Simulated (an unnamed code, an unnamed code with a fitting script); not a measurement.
# Mesh, cutoff and frequencies in RPA: GaP (F-43m), part 2 of 4

Wanted: convergence and cost of the RPA correlation energy of GaP (F-43m).

unnamed code; EXX+RPA on LDA, plane waves, norm-conserving pseudopotentials.

So far. Step 7 (Response cutoff, 3×3×3 mesh, cutoffs to 240 eV, 358 …): Extrapolated from these cutoffs, the correlation energy is -18.13 eV per atom (fit error 0.07); such a limit moves with the range of cutoffs. Step 8 (Bands, 3×3×3 mesh, cutoffs to 160 eV, 16 empty bands): Extrapolated from these cutoffs, the correlation energy is -16.97 eV per atom (fit error 0.20); such a limit moves with the range of cutoffs.

In doubt: RPA on norm-conserving files with a d shell is listed as unsure, so the values of those runs are not to be relied on.

## (9) Bands, 3×3×3 mesh, cutoffs to 160 eV, 17 empty bands, volume +5 %

Contents of input.yaml:

```yaml
crystal:
  lattice:
    - [0.0, 2.7699341714, 2.7699341714]
    - [2.7699341714, 0.0, 2.7699341714]
    - [2.7699341714, 2.7699341714, 0.0]
  atoms:
    - { symbol: Ga, position: [0.0, 0.0, 0.0] }
    - { symbol: P, position: [0.75, 0.75, 0.75] }
kpoints:
  mp_grid: { grid: [3, 3, 3] }
hamiltonian:
  xc: lda
  pseudopotentials: { kind: nc, xc_functional: pbe }
scf:
  occupations: { method: fixed }
  lower_state_search: "off"
  convergence: { dr2_threshold: 1.0e-09 }
output:
  rpa_energy:
    ecut_chi_ladder: [96, 112, 128, 144, 160]
    long_wavelength: optical_limit
    n_empty_bands: 17
basis:
  ecutwfc: 1088.45545
  xc_grid: 3
```

Command:

```console
$ dft run input.yaml --threads 8 --pin off --max-ram 18432MiB --backend cpu --events-out ev --progress --plain --runs-dir out
```

The program printed:

```text
[...]
Crystal: 2 atoms, lattice volume = 42.505 Å³
Basis set: ecut = 1088.45545 eV, 3479 PW (Γ), exchange–correlation on 135×135×135 points (27 copies of the dense FFT grid, shifted against one another)
Bands: 13, of which v1, the nominal top of the filled ones, is band 9 counted from 1 (8 counted from 0)
Symmetry: 24 space group operations
[...]
k-points: 4 of 27 (time reversal used)
[...]
E_c(E_cut→∞)            =       -34.009219 ± 0.379242 eV  (E_cut^-3/2 fit over 5 rungs)
[...]
( 0.0000,  0.0000,  0.3333)    0.65482     0.100633           0.082177   0.050173
    ( 0.0000,  0.3333,  0.3333)    0.75612     0.130829           0.106226   0.066860
    ( 0.0000,  0.3333, -0.3333)    1.06931     0.213396           0.164022   0.124851
  core–valence xc dropped  : E_EXX =     -1871.626868 eV   E_EXX+RPA =     -1905.636087 eV
  core–valence xc semilocal: E_EXX =     -2200.846768 eV   E_EXX+RPA =     -2234.855986 eV
[key lines of the parts left out:]
SCF converged after 8 iterations
Free energy (F): -2260.411855 eV
Fermi energy:    6.962909 eV
```

Elapsed: 2.1 s, on 8 threads of Arm Neoverse V2, shared host; peak memory 0.36 GiB.

Numbers from this step:

| Property | Result |
| --- | --- |
| exact exchange energy | -226.0196 eV |
| RPA correlation energy | -34.01 eV |

Extrapolated from these cutoffs, the correlation energy is -17.00 eV per atom (fit error 0.19); such a limit moves with the range of cutoffs.

## (10) Bands, 3×3×3 mesh, cutoffs to 160 eV, 56 empty bands

input.yaml, the sections that differ from step 9:

```yaml
crystal:
  lattice:
    - [0.0, 2.72525, 2.72525]
    - [2.72525, 0.0, 2.72525]
    - [2.72525, 2.72525, 0.0]
  atoms:
    - { symbol: Ga, position: [0.0, 0.0, 0.0] }
    - { symbol: P, position: [0.75, 0.75, 0.75] }
output:
  rpa_energy:
    ecut_chi_ladder: [96, 112, 128, 144, 160]
    long_wavelength: optical_limit
    n_empty_bands: 56
# kpoints, hamiltonian, scf, basis: as in step 9
```

The program printed:

```text
[...]
Crystal: 2 atoms, lattice volume = 40.481 Å³
Basis set: ecut = 1088.45545 eV, 3287 PW (Γ), exchange–correlation on 135×135×135 points (27 copies of the dense FFT grid, shifted against one another)
Bands: 13, of which v1, the nominal top of the filled ones, is band 9 counted from 1 (8 counted from 0)
Symmetry: 24 space group operations
[...]
k-points: 4 of 27 (time reversal used)
[...]
E_c(E_cut→∞)            =       -33.788383 ± 0.396016 eV  (E_cut^-3/2 fit over 5 rungs)
[...]
( 0.0000,  0.0000,  0.3333)    0.66555     0.101423           0.089307   0.050871
    ( 0.0000,  0.3333,  0.3333)    0.76851     0.131733           0.115606   0.067762
    ( 0.0000,  0.3333, -0.3333)    1.08684     0.215432           0.183292   0.126565
  core–valence xc dropped  : E_EXX =     -1871.724767 eV   E_EXX+RPA =     -1905.513150 eV
  core–valence xc semilocal: E_EXX =     -2200.938302 eV   E_EXX+RPA =     -2234.726684 eV
[key lines of the parts left out:]
SCF converged after 7 iterations
Free energy (F): -2260.447726 eV
Fermi energy:    7.590761 eV
```

Run time: 2.5 s. Hardware: 8 threads; peak memory 0.42 GiB.

This step gave:

* exact exchange energy: -226.7960 eV
* RPA correlation energy: -33.79 eV

Extrapolated from these cutoffs, the correlation energy is -16.89 eV per atom (fit error 0.20); such a limit moves with the range of cutoffs.

## (11) Bands, 3×3×3 mesh, cutoffs to 160 eV, 58 empty bands, volume +5 %

input.yaml, the sections that differ from step 10:

```yaml
crystal:
  lattice:
    - [0.0, 2.7699341714, 2.7699341714]
    - [2.7699341714, 0.0, 2.7699341714]
    - [2.7699341714, 2.7699341714, 0.0]
  atoms:
    - { symbol: Ga, position: [0.0, 0.0, 0.0] }
    - { symbol: P, position: [0.75, 0.75, 0.75] }
output:
  rpa_energy:
    ecut_chi_ladder: [96, 112, 128, 144, 160]
    long_wavelength: optical_limit
    n_empty_bands: 58
# kpoints, hamiltonian, scf, basis: as in step 10
```

The program printed:

```text
[...]
Crystal: 2 atoms, lattice volume = 42.505 Å³
Basis set: ecut = 1088.45545 eV, 3479 PW (Γ), exchange–correlation on 135×135×135 points (27 copies of the dense FFT grid, shifted against one another)
Bands: 13, of which v1, the nominal top of the filled ones, is band 9 counted from 1 (8 counted from 0)
Symmetry: 24 space group operations
[...]
k-points: 4 of 27 (time reversal used)
[...]
E_c(E_cut→∞)            =       -33.863721 ± 0.377559 eV  (E_cut^-3/2 fit over 5 rungs)
[...]
( 0.0000,  0.0000,  0.3333)    0.65482     0.100633           0.088887   0.050187
    ( 0.0000,  0.3333,  0.3333)    0.75612     0.130829           0.115192   0.066878
    ( 0.0000,  0.3333, -0.3333)    1.06931     0.213396           0.182238   0.124884
  core–valence xc dropped  : E_EXX =     -1871.626868 eV   E_EXX+RPA =     -1905.490589 eV
  core–valence xc semilocal: E_EXX =     -2200.846768 eV   E_EXX+RPA =     -2234.710489 eV
[key lines of the parts left out:]
SCF converged after 8 iterations
Free energy (F): -2260.411855 eV
Fermi energy:    6.962909 eV
```

Wall time 2.6 s (8 threads); peak memory 0.43 GiB; 15 s of CPU time.

Numbers from this step:

- exact exchange energy: -226.0196 eV
- RPA correlation energy: -33.86 eV

Extrapolated from these cutoffs, the correlation energy is -16.93 eV per atom (fit error 0.19); such a limit moves with the range of cutoffs.

## (12) k mesh, 2×2×2 mesh, cutoffs to 160 eV, 186 empty bands

input.yaml, the sections that differ from step 11:

```yaml
crystal:
  lattice:
    - [0.0, 2.72525, 2.72525]
    - [2.72525, 0.0, 2.72525]
    - [2.72525, 2.72525, 0.0]
  atoms:
    - { symbol: Ga, position: [0.0, 0.0, 0.0] }
    - { symbol: P, position: [0.75, 0.75, 0.75] }
kpoints:
  mp_grid: { grid: [2, 2, 2] }
output:
  rpa_energy:
    ecut_chi_ladder: [96, 112, 128, 144, 160]
    long_wavelength: optical_limit
    n_empty_bands: 186
# hamiltonian, scf, basis: as in step 11
```

The program printed:

```text
[...]
Crystal: 2 atoms, lattice volume = 40.481 Å³
Basis set: ecut = 1088.45545 eV, 3287 PW (Γ), exchange–correlation on 135×135×135 points (27 copies of the dense FFT grid, shifted against one another)
Bands: 13, of which v1, the nominal top of the filled ones, is band 9 counted from 1 (8 counted from 0)
Symmetry: 24 space group operations
[...]
k-points: 3 of 8
[...]
160.00      182.4            157.89        -30.518375
  E_c(E_cut→∞)            =       -35.355838 ± 0.382943 eV  (E_cut^-3/2 fit over 5 rungs)
[...]
( 0.0000,  0.0000,  0.5000)    0.99833     0.182835           0.172916   0.105672
    ( 0.0000,  0.5000,  0.5000)    1.15277     0.233171           0.219912   0.140039
  core–valence xc dropped  : E_EXX =     -1870.243316 eV   E_EXX+RPA =     -1905.599154 eV
  core–valence xc semilocal: E_EXX =     -2199.488424 eV   E_EXX+RPA =     -2234.844262 eV
[key lines of the parts left out:]
SCF converged after 9 iterations
Free energy (F): -2258.622017 eV
Fermi energy:    7.833100 eV
```

Elapsed: 2.1 s, on 8 threads; peak memory 0.56 GiB.

Numbers from this step:

```yaml
exact_exchange_energy: -227.7097 eV
rpa_correlation_energy: -35.36 eV
```

Extrapolated from these cutoffs, the correlation energy is -17.68 eV per atom (fit error 0.19); such a limit moves with the range of cutoffs.

## (13) k mesh, 2×2×2 mesh, cutoffs to 160 eV, 195 empty bands, volume +5 %

input.yaml, the sections that differ from step 12:

```yaml
crystal:
  lattice:
    - [0.0, 2.7699341714, 2.7699341714]
    - [2.7699341714, 0.0, 2.7699341714]
    - [2.7699341714, 2.7699341714, 0.0]
  atoms:
    - { symbol: Ga, position: [0.0, 0.0, 0.0] }
    - { symbol: P, position: [0.75, 0.75, 0.75] }
output:
  rpa_energy:
    ecut_chi_ladder: [96, 112, 128, 144, 160]
    long_wavelength: optical_limit
    n_empty_bands: 195
# kpoints, hamiltonian, scf, basis: as in step 12
```

The program printed:

```text
[...]
Crystal: 2 atoms, lattice volume = 42.505 Å³
Basis set: ecut = 1088.45545 eV, 3479 PW (Γ), exchange–correlation on 135×135×135 points (27 copies of the dense FFT grid, shifted against one another)
Bands: 13, of which v1, the nominal top of the filled ones, is band 9 counted from 1 (8 counted from 0)
Symmetry: 24 space group operations
[...]
k-points: 3 of 8
[...]
160.00      183.9            153.68        -30.253609
  E_c(E_cut→∞)            =       -35.277816 ± 0.338230 eV  (E_cut^-3/2 fit over 5 rungs)
[...]
( 0.0000,  0.0000,  0.5000)    0.98223     0.180934           0.171555   0.104253
    ( 0.0000,  0.5000,  0.5000)    1.13418     0.230890           0.218358   0.138195
  core–valence xc dropped  : E_EXX =     -1870.212316 eV   E_EXX+RPA =     -1905.490132 eV
  core–valence xc semilocal: E_EXX =     -2199.462979 eV   E_EXX+RPA =     -2234.740795 eV
[key lines of the parts left out:]
SCF converged after 8 iterations
Free energy (F): -2258.647774 eV
Fermi energy:    7.205128 eV
```

Wall time 2.2 s (8 threads); peak memory 0.6 GiB; 12 s of CPU time.

Numbers from this step:

```yaml
exact_exchange_energy: -226.9336 eV
rpa_correlation_energy: -35.28 eV
```

Extrapolated from these cutoffs, the correlation energy is -17.64 eV per atom (fit error 0.17); such a limit moves with the range of cutoffs.

## (14) k mesh, 4×4×4 mesh, cutoffs to 160 eV, 186 empty bands

input.yaml, the sections that differ from step 13:

```yaml
crystal:
  lattice:
    - [0.0, 2.72525, 2.72525]
    - [2.72525, 0.0, 2.72525]
    - [2.72525, 2.72525, 0.0]
  atoms:
    - { symbol: Ga, position: [0.0, 0.0, 0.0] }
    - { symbol: P, position: [0.75, 0.75, 0.75] }
kpoints:
  mp_grid: { grid: [4, 4, 4] }
output:
  rpa_energy:
    ecut_chi_ladder: [96, 112, 128, 144, 160]
    long_wavelength: optical_limit
    n_empty_bands: 186
# hamiltonian, scf, basis: as in step 13
```

The program printed:

```text
[...]
Crystal: 2 atoms, lattice volume = 40.481 Å³
Basis set: ecut = 1088.45545 eV, 3287 PW (Γ), exchange–correlation on 135×135×135 points (27 copies of the dense FFT grid, shifted against one another)
Bands: 13, of which v1, the nominal top of the filled ones, is band 9 counted from 1 (8 counted from 0)
Symmetry: 24 space group operations
[...]
k-points: 8 of 64 (time reversal used)
[...]
( 0.0000,  0.2500, -0.2500)    0.81513     0.144005           0.137404   0.075368
    ( 0.0000,  0.2500,  0.5000)    0.95583     0.181898           0.172807   0.101135
    ( 0.0000,  0.0000,  0.5000)    0.99833     0.186486           0.176563   0.107316
    ( 0.0000,  0.5000,  0.5000)    1.15277     0.236289           0.223034   0.141648
  core–valence xc dropped  : E_EXX =     -1871.961009 eV   E_EXX+RPA =     -1905.499347 eV
  core–valence xc semilocal: E_EXX =     -2201.165312 eV   E_EXX+RPA =     -2234.703649 eV
[key lines of the parts left out:]
SCF converged after 7 iterations
Free energy (F): -2260.837682 eV
Fermi energy:    7.512503 eV
```

Wall time 13 s (8 threads); peak memory 1.6 GiB.

Numbers from this step:

```yaml
exact_exchange_energy: -226.4637 eV
rpa_correlation_energy: -33.54 eV
```

Extrapolated from these cutoffs, the correlation energy is -16.77 eV per atom (fit error 0.18); such a limit moves with the range of cutoffs.

## (15) k mesh, 4×4×4 mesh, cutoffs to 160 eV, 195 empty bands, volume +5 %

input.yaml, the sections that differ from step 14:

```yaml
crystal:
  lattice:
    - [0.0, 2.7699341714, 2.7699341714]
    - [2.7699341714, 0.0, 2.7699341714]
    - [2.7699341714, 2.7699341714, 0.0]
  atoms:
    - { symbol: Ga, position: [0.0, 0.0, 0.0] }
    - { symbol: P, position: [0.75, 0.75, 0.75] }
output:
  rpa_energy:
    ecut_chi_ladder: [96, 112, 128, 144, 160]
    long_wavelength: optical_limit
    n_empty_bands: 195
# kpoints, hamiltonian, scf, basis: as in step 14
```

The program printed:

```text
[...]
Crystal: 2 atoms, lattice volume = 42.505 Å³
Basis set: ecut = 1088.45545 eV, 3479 PW (Γ), exchange–correlation on 135×135×135 points (27 copies of the dense FFT grid, shifted against one another)
Bands: 13, of which v1, the nominal top of the filled ones, is band 9 counted from 1 (8 counted from 0)
Symmetry: 24 space group operations
[...]
k-points: 8 of 64 (time reversal used)
[...]
( 0.0000,  0.2500, -0.2500)    0.80198     0.142865           0.136520   0.074371
    ( 0.0000,  0.2500,  0.5000)    0.94041     0.180358           0.171621   0.099795
    ( 0.0000,  0.0000,  0.5000)    0.98223     0.184610           0.175073   0.105875
    ( 0.0000,  0.5000,  0.5000)    1.13418     0.234163           0.221421   0.139811
  core–valence xc dropped  : E_EXX =     -1871.851349 eV   E_EXX+RPA =     -1905.358478 eV
  core–valence xc semilocal: E_EXX =     -2201.061734 eV   E_EXX+RPA =     -2234.568863 eV
[key lines of the parts left out:]
SCF converged after 8 iterations
Free energy (F): -2260.788939 eV
Fermi energy:    6.884373 eV
```

Elapsed: 16 s, on 8 threads; peak memory 1.7 GiB.

This step gave:

```
exact exchange energy  : -225.6895 eV
RPA correlation energy : -33.51 eV
```

Extrapolated from these cutoffs, the correlation energy is -16.75 eV per atom (fit error 0.19); such a limit moves with the range of cutoffs.

## (16) Long-wave term, 3×3×3 mesh, cutoffs to 160 eV, 186 empty bands

input.yaml, the sections that differ from step 15:

```yaml
crystal:
  lattice:
    - [0.0, 2.72525, 2.72525]
    - [2.72525, 0.0, 2.72525]
    - [2.72525, 2.72525, 0.0]
  atoms:
    - { symbol: Ga, position: [0.0, 0.0, 0.0] }
    - { symbol: P, position: [0.75, 0.75, 0.75] }
kpoints:
  mp_grid: { grid: [3, 3, 3] }
output:
  rpa_energy:
    ecut_chi_ladder: [96, 112, 128, 144, 160]
    long_wavelength: neglected
    n_empty_bands: 186
# hamiltonian, scf, basis: as in step 15
```

The program printed:

```text
[...]
Crystal: 2 atoms, lattice volume = 40.481 Å³
Basis set: ecut = 1088.45545 eV, 3287 PW (Γ), exchange–correlation on 135×135×135 points (27 copies of the dense FFT grid, shifted against one another)
Bands: 13, of which v1, the nominal top of the filled ones, is band 9 counted from 1 (8 counted from 0)
Symmetry: 24 space group operations
[...]
k-points: 4 of 27 (time reversal used)
[...]
E_c(E_cut→∞)            =       -33.043669 ± 0.387315 eV  (E_cut^-3/2 fit over 5 rungs)
[...]
( 0.0000,  0.0000,  0.3333)    0.66555     0.101423           0.097040   0.050880
    ( 0.0000,  0.3333,  0.3333)    0.76851     0.131733           0.125884   0.067774
    ( 0.0000,  0.3333, -0.3333)    1.08684     0.215432           0.203689   0.126577
  core–valence xc dropped  : E_EXX =     -1872.149591 eV   E_EXX+RPA =     -1905.193260 eV
  core–valence xc semilocal: E_EXX =     -2201.363126 eV   E_EXX+RPA =     -2234.406795 eV
[key lines of the parts left out:]
SCF converged after 7 iterations
Free energy (F): -2260.447726 eV
Fermi energy:    7.590761 eV
```

Run time: 5.5 s. Hardware: 8 threads; peak memory 0.98 GiB; 34 s of CPU time.

Numbers from this step:

- exact exchange energy: -227.2209 eV
- RPA correlation energy: -33.04 eV

Extrapolated from these cutoffs, the correlation energy is -16.52 eV per atom (fit error 0.19); such a limit moves with the range of cutoffs.

## (17) Long-wave term, 3×3×3 mesh, cutoffs to 160 eV, 195 empty bands, volume +5 %

input.yaml, the sections that differ from step 16:

```yaml
crystal:
  lattice:
    - [0.0, 2.7699341714, 2.7699341714]
    - [2.7699341714, 0.0, 2.7699341714]
    - [2.7699341714, 2.7699341714, 0.0]
  atoms:
    - { symbol: Ga, position: [0.0, 0.0, 0.0] }
    - { symbol: P, position: [0.75, 0.75, 0.75] }
output:
  rpa_energy:
    ecut_chi_ladder: [96, 112, 128, 144, 160]
    long_wavelength: neglected
    n_empty_bands: 195
# kpoints, hamiltonian, scf, basis: as in step 16
```

The program printed:

```text
[...]
Crystal: 2 atoms, lattice volume = 42.505 Å³
Basis set: ecut = 1088.45545 eV, 3479 PW (Γ), exchange–correlation on 135×135×135 points (27 copies of the dense FFT grid, shifted against one another)
Bands: 13, of which v1, the nominal top of the filled ones, is band 9 counted from 1 (8 counted from 0)
Symmetry: 24 space group operations
[...]
k-points: 4 of 27 (time reversal used)
[...]
E_c(E_cut→∞)            =       -33.108179 ± 0.368636 eV  (E_cut^-3/2 fit over 5 rungs)
[...]
( 0.0000,  0.0000,  0.3333)    0.65482     0.100633           0.096446   0.050194
    ( 0.0000,  0.3333,  0.3333)    0.75612     0.130829           0.125241   0.066888
    ( 0.0000,  0.3333, -0.3333)    1.06931     0.213396           0.202176   0.124897
  core–valence xc dropped  : E_EXX =     -1872.042764 eV   E_EXX+RPA =     -1905.150943 eV
  core–valence xc semilocal: E_EXX =     -2201.262663 eV   E_EXX+RPA =     -2234.370842 eV
[key lines of the parts left out:]
SCF converged after 8 iterations
Free energy (F): -2260.411855 eV
Fermi energy:    6.962909 eV
```

Wall time 6.5 s (8 threads); peak memory 1 GiB; 38 s of CPU time.

Numbers from this step:

* exact exchange energy: -226.4355 eV
* RPA correlation energy: -33.11 eV

Extrapolated from these cutoffs, the correlation energy is -16.55 eV per atom (fit error 0.18); such a limit moves with the range of cutoffs.

## (18) Response cutoff, 3×3×3 mesh, cutoffs to 340 eV, 576 empty bands

input.yaml, the sections that differ from step 17:

```yaml
crystal:
  lattice:
    - [0.0, 2.72525, 2.72525]
    - [2.72525, 0.0, 2.72525]
    - [2.72525, 2.72525, 0.0]
  atoms:
    - { symbol: Ga, position: [0.0, 0.0, 0.0] }
    - { symbol: P, position: [0.75, 0.75, 0.75] }
output:
  rpa_energy:
    ecut_chi_ladder: [204, 238, 272, 306, 340]
    long_wavelength: optical_limit
    n_empty_bands: 576
# kpoints, hamiltonian, scf, basis: as in step 17
```

The program printed:

```text
[...]
Crystal: 2 atoms, lattice volume = 40.481 Å³
Basis set: ecut = 1088.45545 eV, 3287 PW (Γ), exchange–correlation on 135×135×135 points (27 copies of the dense FFT grid, shifted against one another)
Bands: 13, of which v1, the nominal top of the filled ones, is band 9 counted from 1 (8 counted from 0)
Symmetry: 24 space group operations
[...]
k-points: 4 of 27 (time reversal used)
[...]
E_c(E_cut→∞)            =       -36.991994 ± 0.061812 eV  (E_cut^-3/2 fit over 5 rungs)
[...]
( 0.0000,  0.0000,  0.3333)    0.66555     0.101423           0.100512   0.050793
    ( 0.0000,  0.3333,  0.3333)    0.76851     0.131733           0.130515   0.067658
    ( 0.0000,  0.3333, -0.3333)    1.08684     0.215432           0.212970   0.126311
  core–valence xc dropped  : E_EXX =     -1871.724767 eV   E_EXX+RPA =     -1908.716761 eV
  core–valence xc semilocal: E_EXX =     -2200.938302 eV   E_EXX+RPA =     -2237.930295 eV
[key lines of the parts left out:]
SCF converged after 7 iterations
Free energy (F): -2260.447726 eV
Fermi energy:    7.590761 eV
```

Run time: 46 s. Hardware: 8 threads; peak memory 3.9 GiB; 5.1 min of CPU time.

This step gave:

| Item | Value |
| --- | --- |
| exact exchange energy | -226.7960 eV |
| RPA correlation energy | -36.99 eV |

Extrapolated from these cutoffs, the correlation energy is -18.50 eV per atom (fit error 0.03); such a limit moves with the range of cutoffs.

[end of part 2 of 4]

[Paths, hosts, dates, memory and timing lines, banners, echoed tables and standing remarks are left out of the program output.]

[Logs are printed without paths, hosts, clocks, repeated set-up lines and the standing remarks that a program may print on its own settings, such as how far it seeks lower states.]

[Runs of the session that timed out or met a known fault of the program may be left out.]

[Hosts, paths, dates, database ids (printed as entryN), source tags and the programs' standing remarks are cut or masked in the printed files.]
